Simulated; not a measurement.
# From PBE to G0W0: SnGeH2 (chair-type functionalised monolayer), part 2 of 2

Aim: the quasiparticle gap of SnGeH2 (chair-type functionalised monolayer), starting from PBE.

PBE, then G0W0 on it, plane waves, PAW. Known limits of the many-body steps: not at the basis limit; coarse mesh for a sheet; no spin-orbit coupling.

So far. Step 3 (The PBE band structure): The gap is direct, at Γ.

### 4. One-shot GW

Now the one-shot GW correction: screening in the RPA, then the self-energy of the levels asked for. This step takes PAW set soft_1 files.

This step: G0W0 on PBE, plane waves, PAW; PAW set soft_1.

Input file input.yaml:

```yaml
crystal:
  lattice:
    - [4.397073052, 0.0, 0.0]
    - [-2.198536526, 3.8079769653, 0.0]
    - [0.0, 0.0, 31.3]
  atoms:
    - { symbol: Ge, position: [0.3333333333, 0.6666666667, 0.5153142298] }
    - { symbol: Sn, position: [0.6666666667, 0.3333333333, 0.4904890664] }
    - { symbol: H, position: [0.3333333333, 0.6666666667, 0.5649653993] }
    - { symbol: H, position: [0.6666666667, 0.3333333333, 0.4350346007] }
  periodic: [true, true, false]
kpoints:
  mp_grid: { grid: [6, 6, 1] }
hamiltonian:
  xc: pbe
  pseudopotentials: { kind: paw, paw: { folder: soft_1 } }
scf:
  occupations: { method: fixed }
  convergence: { dr2_threshold: 1.0e-10 }
gw:
  n_empty_bands: 1016
  ecut_chi: 90.0
  qp_bands: [v2, c2]
  qp_kpoints: band_edges
  screening: { model: contour_deformation }
```

Launch:

```sh
dft run input.yaml --threads 8 --pin off --max-ram 17510MiB --backend cpu --events-out ev --progress --plain --runs-dir out
```

Numbers of over 12 decimals in the logs are rounded to 6 here.

What it wrote:

```text
[...]
Crystal: 4 atoms, lattice volume = 524.086 Å³
Basis set: ecut = 420 eV, 10383 PW (Γ)
Bands: 19, of which v1, the nominal top of the filled ones, is band 15 counted from 1 (14 counted from 0)
Symmetry: 6 space group operations
[...]
k-points: 7 of 36 (time reversal used)
[...]
SCF iter   1: F=—  HF=-10350.926644 eV  |F-HF|=—  |Δ(HF+E_count)|=         —  Δρ=1.97e-2  dr2=1.99e0  ethr=3.10e-3  ⟨swp⟩=5.9  Hψ=682  notcnv=0  defer=13
[...]
SCF iter  11: F=-10350.332358 eV  HF=-10350.332358 eV  |F-HF|=1.82e-11  |Δ(HF+E_count)|=  7.42e-10  Δρ=6.60e-8  dr2=1.52e-11  ethr=1.00e-12  ⟨swp⟩=14.4  Hψ=705  notcnv=0
SCF 1 converged in 11 iterations: F = -10350.332358 eV  dr2 = 1.52e-11
[...]
G₀W₀ screening: q 1/7
[... further progress lines ...]
SCF converged after 11 iterations
Free energy (F): -10350.332358 eV
[...]
Internal energy: -10350.332358 eV  (E = F + TS)
E sigma→0 (E₀):  -10350.332358 eV
Fermi energy:    -4.967307 eV
[...]
--- Band table (eV; the first three rows and the last of 7) ---
  k-point 0: bands = [... 11 lower, -10.6570, -7.2343, -4.9673, -4.9673, -4.3584, -1.2106, -1.1678, -1.1678]
  k-point 1: bands = [... 11 lower, -10.7338, -7.2884, -6.7607, -5.4100, -2.9577, -1.2367 (-1.2367°), -0.9748, -0.3683]
  k-point 2: bands = [... 11 lower, -11.2482, -8.0153, -7.3668, -6.0367, -3.1018, -1.0078, -0.5994, 0.4554]
  k-point 6: bands = [... 11 lower, -12.1599, -7.9205, -7.7019, -7.5604, -0.7769, -0.7682, -0.7657, 0.7167]
  ° read free of the cell's end (the report's vacuum.weakly_bound_levels)
--- G₀W₀: contour deformation, 7 samples at zero and on the imaginary axis and 2 off it, 36 q-points, 1016 empty bands' worth ---
  eigenvalues of the whole cell's RPA ε∞ on this k-mesh (on a slab, of 1 + 4πα/V) = 1.1171, 12.5992, 12.5992; static W/v taken at q = 0 is 0.309673
  gw.qp_kpoints: band_edges: 5 of 7 stored k-points solved, in 1 pass; an edge of the gap read off the rows below is read off those points alone
    valence top: of the k-points left out ik 5 came nearest to being solved in a further pass, in band 15 (counted from 1, as in the quasiparticle table): it holds the edge there only if its correction is more favourable than any solved in that band by at least 2.003 eV; those differ by 0.058 eV
    conduction bottom: of the k-points left out ik 5 came nearest to being solved in a further pass, in band 16 (counted from 1, as in the quasiparticle table): it holds the edge there only if its correction is more favourable than any solved in that band by at least 2.470 eV; those differ by 0.112 eV
  `?` marks the rows in doubt; gw_qp.tsv's column doubts and the gw_qp event give each row's grounds
    ik  band        ε_KS         Σx   Σc(E_QP)       V_xc       Z   E_QP_lin       E_QP  E_QP is
     0    14     -4.9673   -14.4191     0.7917   -13.2326  0.6281    -5.3970    -5.3621  root
     0    15     -4.9673   -14.4191     0.7917   -13.2326  0.6281    -5.3970    -5.3621  root
     0    16     -4.3584   -10.1822    -3.0178   -13.3852  0.6390    -4.1676    -4.1732  root
     0    17     -1.2106    -4.0000    -3.0385    -7.2957  0.6620    -0.9415    -0.9534  root
     1    14     -6.7607   -14.3138     1.4713   -12.4139  0.6028    -7.2348    -7.1893  root
     1    15     -5.4100   -14.2142     0.9581   -12.8428  0.6237    -5.8613    -5.8233  root
     1    16     -2.9577    -8.9897    -3.3910   -12.5556  0.6308    -2.7777    -2.7828  root
     1    17     -1.2367    -6.0303    -3.5670    -9.7906  0.6380    -1.0370    -1.0433  root
     2    14     -7.3668   -15.5788     2.6787   -12.2428  0.6011    -8.1381    -8.0240  root ?
     2    15     -6.0367   -14.1556     1.2784   -12.4346  0.6164    -6.5254    -6.4794  root
     2    16     -3.1018    -7.6589    -3.4169   -11.2147  0.6358    -2.9599    -2.9630  root
     2    17     -1.0078    -5.0776    -3.6539    -8.9777  0.6384    -0.7505    -0.7617  root
     3    14     -7.4879   -15.4803     2.6977   -12.1283  0.5996    -8.2565    -8.1422  root ?
     3    15     -6.2838   -14.1581     1.4080   -12.2970  0.6140    -6.7865    -6.7368  root
     3    16     -3.2192    -7.7237    -3.3971   -11.2528  0.6356    -3.0845    -3.0872  root
     3    17     -1.2900    -4.5148    -3.4899    -8.1756  0.6444    -1.1142    -1.1191  root
     4    14     -7.3479   -15.4171     2.6266   -12.1413  0.5975    -8.1030    -7.9971  root ?
     4    15     -6.3025   -13.8001     1.3325   -12.0216  0.6120    -6.7963    -6.7484  root
     4    16     -1.8362    -8.5692    -3.9518   -12.7652  0.6153    -1.5807    -1.5920  root
     4    17     -1.3858    -5.8281    -3.5368    -9.5139  0.6356    -1.2334    -1.2368  root
```

Wall time 7 min (8 threads of INTEL XEON PLATINUM 8581C at 2.10GHz (Emerald Rapids), shared host); peak memory 15 GiB; 50 min of CPU time.

Numbers from this step:

* bands summed: 1031
* plane waves in the screening matrix: 1015
* q-points in the mesh: 36
* G0W0 gap on the mesh: 1.189 eV
* k of the valence top: 0, 0, 0
* k of the conduction bottom: 0, 0, 0
* starting gap on the mesh: 0.6089 eV
* Z at the valence top: 0.6281
* Z at the conduction bottom: 0.6390
* least direct G0W0 gap on the computed points: 1.189 eV

The gap on the mesh goes from 0.61 eV to 1.19 eV, a correction of +0.58 eV. Between the two edge states, bare exchange in place of the xc potential would open the gap by 4.39 eV, and correlation takes back 3.81 eV.

Limits: finite bands, cutoff and mesh; coarse mesh for a sheet; no spin-orbit coupling. v1 is the top filled band, c1 the lowest empty one. Levels before and after the correction, in eV, zero at the valence-band top of each column:

|  | conduction bottom | valence top |
| --- | --- | --- |
| Kohn-Sham | 0.61 | 0.00 |
| G0W0 | 1.19 | 0.00 |

|  | level | occupation | energy (eV) |
| --- | --- | --- | --- |
| Kohn-Sham | Γ v2-v1 | 2 | 0.000 |
| Kohn-Sham | Γ c1 | 0 | 0.609 |
| Kohn-Sham | Γ c2 | 0 | 3.757 |
| G0W0 | Γ v2-v1 | 2 | 0.000 |
| G0W0 | Γ c1 | 0 | 1.189 |
| G0W0 | Γ c2 | 0 | 4.409 |

How the two edges are built up, in eV (the quasiparticle level is the starting level plus Σx plus Σc less Vxc):

| run | edge | start | Σx | Σc | Vxc | Z | QP |
| --- | --- | --- | --- | --- | --- | --- | --- |
| G0W0 | valence top | -4.97 | -14.42 | 0.79 | -13.23 | 0.63 | -5.36 |
| G0W0 | conduction bottom | -4.36 | -10.18 | -3.02 | -13.39 | 0.64 | -4.17 |

### 5. Spin-orbit coupling

The many-body steps leave out spin-orbit coupling, so its effect is taken from a two-component run, with twice the bands.

This step: DFT, PBE with spin-orbit coupling, plane waves, PAW; PAW set soft_1.

Input file input.yaml:

```yaml
crystal:
  lattice:
    - [4.397073052, 0.0, 0.0]
    - [-2.198536526, 3.8079769653, 0.0]
    - [0.0, 0.0, 31.3]
  atoms:
    - { symbol: Ge, position: [0.3333333333, 0.6666666667, 0.5153142298] }
    - { symbol: Sn, position: [0.6666666667, 0.3333333333, 0.4904890664] }
    - { symbol: H, position: [0.3333333333, 0.6666666667, 0.5649653993] }
    - { symbol: H, position: [0.6666666667, 0.3333333333, 0.4350346007] }
  periodic: [true, true, false]
kpoints:
  mp_grid: { grid: [6, 6, 1] }
  band_path:
    path:
      - [0, 0, 0]
      - [0.5, 0, 0]
      - [0.3333333333333, 0.3333333333333, 0]
      - [0, 0, 0]
    npoints: 10
hamiltonian:
  xc: pbe
  pseudopotentials: { kind: paw_fr, paw: { folder: soft_1 } }
scf:
  occupations: { method: fermi_dirac, width: 0.02 }
  n_extra_bands: 10
magnetization:
  noncollinear: true
  spin_orbit: true
output:
  eigenvalues: true
  forces: true
  stress: true
  write_density: true
  write_potential: true
  elf: true
  volumetric_format: npy
```

What it wrote:

```text
[...]
non-collinear run that drives no moment, with spin-orbit: no starting moment large enough to seed its density (crystal.atoms[].spin), no starting occupations that ask for one, no magnetisation constraint and no magnetic field, so the semilocal B_xc is pinned to zero
Crystal: 4 atoms, lattice volume = 524.086 Å³
Basis set: ecut = 420 eV, 10383 PW (Γ), exchange–correlation on 60×60×432 points (8 copies of the dense FFT grid, shifted against one another)
Bands: 40, of which v1, the nominal top of the filled ones, is band 30 counted from 1 (29 counted from 0)
Symmetry: 6 space group operations + 6 with time reversal
[...]
k-points: 7 of 36 (time reversal used)
Projection manifold: j_resolved (fully-relativistic pseudo-atomic orbitals)
[...]
SCF iter   1: F=—  HF=-10353.169738 eV  |F-HF|=—  |Δ(HF+E_count)|=         —  Δρ=1.97e-2  dr2=1.98e0  dr2_m=0.00e0 (ungated)  ethr=3.10e-3  |M|=0.00e0 ∫|m|=0.00e0 μB  |m|>n=0.0e0 m-floor=0.0e0 τ_xc=0.0e0  β_m=0.30  ⟨swp⟩=13.6  Hψ=1973  notcnv=0
[...]
spin=Noncollinear: Resta preconditioning applied to the charge; magnetization (m_x, m_y, m_z) channels mix plain (no charge-response kernel on spin).
SCF iter   2: F=—  HF=-10352.784114 eV  |F-HF|=—  |Δ(HF+E_count)|=   3.86e-1  Δρ=1.21e-2  dr2=7.33e-1  dr2_m=0.00e0 (ungated)  ethr=3.10e-3  |M|=0.00e0 ∫|m|=0.00e0 μB  |m|>n=0.0e0 m-floor=0.0e0 τ_xc=0.0e0  β_m=0.52  ⟨swp⟩=3.1  Hψ=450  notcnv=0  defer=22
[...]
SCF iter   9: F=-10352.579775 eV  HF=-10352.579775 eV  |F-HF|=1.07e-8  |Δ(HF+E_count)|=   9.11e-8  Δρ=1.29e-6  dr2=1.33e-8  dr2_m=0.00e0 (ungated)  ethr=3.33e-10  |M|=0.00e0 ∫|m|=0.00e0 μB  |m|>n=0.0e0 m-floor=0.0e0 τ_xc=0.0e0  ⟨swp⟩=30.4  Hψ=3280  notcnv=0
SCF 1 converged in 9 iterations: F = -10352.579775 eV  dr2 = 1.33e-8
[...]
SCF converged after 9 iterations
Magnetization: |M| = 0.0000 μB,  M = (+0.0000, +0.0000, +0.0000) μB
Absolute magnetization: 0.0000 μB (∫|m|)
  site 0: m = (+0.0000, +0.0000, +0.0000) μB, |m| = 0.0000 μB  (R = 0.64 Å)
  site 1: m = (+0.0000, +0.0000, +0.0000) μB, |m| = 0.0000 μB  (R = 0.72 Å)
  site 2: m = (+0.0000, +0.0000, +0.0000) μB, |m| = 0.0000 μB  (R = 0.64 Å)
  site 3: m = (+0.0000, +0.0000, +0.0000) μB, |m| = 0.0000 μB  (R = 0.72 Å)
Free energy (F): -10352.579775 eV
[...]
Internal energy: -10352.579775 eV  (E = F + TS)
E sigma→0 (E₀):  -10352.579775 eV
Entropy (-TS):   -0.000000 eV (-0.000 meV/atom)
Fermi energy:    -4.586958 eV
[...]
--- Forces (eV/Å), atoms counted from 1 ---
  atom   1  Ge     0.00000000    -0.00000000     0.00514993
  atom   2  Sn     0.00000000     0.00000000    -0.01151466
  atom   3  H      0.00000000     0.00000000    -0.00476123
  atom   4  H     -0.00000000     0.00000000     0.01114308
  max |Σ_I F_I| component: 1.71e-5 eV/Å
--- 2D stress c σ (N/m, compression-positive) ---
       -0.001578       0.000000       0.000000
        0.000000      -0.001578       0.000000
        0.000000       0.000000       0.000000
  P = ½ c Tr σ = -0.0016 N/m
--- Band table (eV; the first three rows and the last of 7) ---
  k-point 0: bands = [... 26 lower, -5.1163, -5.1163, -4.8224, -4.8224, -4.3515, -4.3515, -1.3326 (-1.3326°), -1.3326 (-1.3326°), ... 6 higher]
  k-point 1: bands = [... 26 lower, -6.8184, -6.7084, -5.4125, -5.4015, -2.9763, -2.9386, -1.2485 (-1.2485°), -1.2322 (-1.2322°), ... 6 higher]
  k-point 2: bands = [... 26 lower, -7.3753, -7.3706, -6.0351, -6.0312, -3.0994, -3.0984, -1.0080, -1.0023, ... 6 higher]
  k-point 6: bands = [... 26 lower, -7.8121, -7.6416, -7.5702, -7.4971, -0.8265, -0.7935, -0.7725, -0.7604, ... 6 higher]
  ° read free of the cell's end (the report's vacuum.weakly_bound_levels)
```

It took 12 s on 8 threads; peak memory 2.4 GiB.

This step gave:

```
filled bands                    : 30
gap                             : 0.4709 eV
valence top at                  : Γ
conduction bottom at            : Γ
least direct gap                : 0.4709 eV
cell height                     : 31.30 Å
thickness between outer atoms   : 4.067 Å
ionisation potential (top face) : 4.731 eV
electron affinity (top face)    : 4.260 eV
```

The gap stands −0.14 eV against PBE.

With spin-orbit coupling the PBE gap goes from 0.609 eV to 0.471 eV, a change of −0.138 eV, read at the same corners and edge points and on the mesh. Added to the G0W0 gap, 1.189 eV, it gives 1.051 eV.

### 6. What came out

| Property | Result |
| --- | --- |
| PBE gap | 0.61 eV, direct |
| G0W0 gap on the mesh | 1.19 eV, from k = Γ to k = Γ |
| with the spin-orbit change | 1.05 eV |
| GW settings | 6×6×1 mesh, 1016 empty bands, screening to 90 eV, PAW set soft_1 files |
| known limits | not at the basis limit; coarse mesh for a sheet |

**Reading.** G0W0 changes the gap by +0.58 eV, from 0.61 eV to 1.19 eV on the mesh: the valence edge shifts by −0.39 eV and the conduction edge by +0.19 eV on the run's own scale; in a sheet such absolute shifts are far from their band limit. Z is 0.63 and 0.64 at the edges, low enough that weight is lost to satellites. The GW step took 7 min, about 184 times the 2.3 s of the PBE step. Bands and cutoff are finite, so the gap is not at the basis limit. The miss can reach some tenths of an eV and take either sign; the mesh is an error of its own. The mesh in the plane is coarse for a sheet; gap and any exciton binding can still move on denser ones.

[Paths, hosts, dates, memory and timing lines, banners, echoed tables and standing remarks are left out of the program output.]

[Logs are printed without paths, hosts, clocks, repeated set-up lines and the standing remarks that a program may print on its own settings, such as how far it seeks lower states.]

[Runs of the session that timed out or met a known fault of the program may be left out.]

[Cells called generated may have been cut or substituted from an entry of the Crystallography Open Database or the Materials Project.]

[Hosts, paths, dates, database ids (printed as entryN), source tags and the programs' standing remarks are cut or masked in the printed files.]
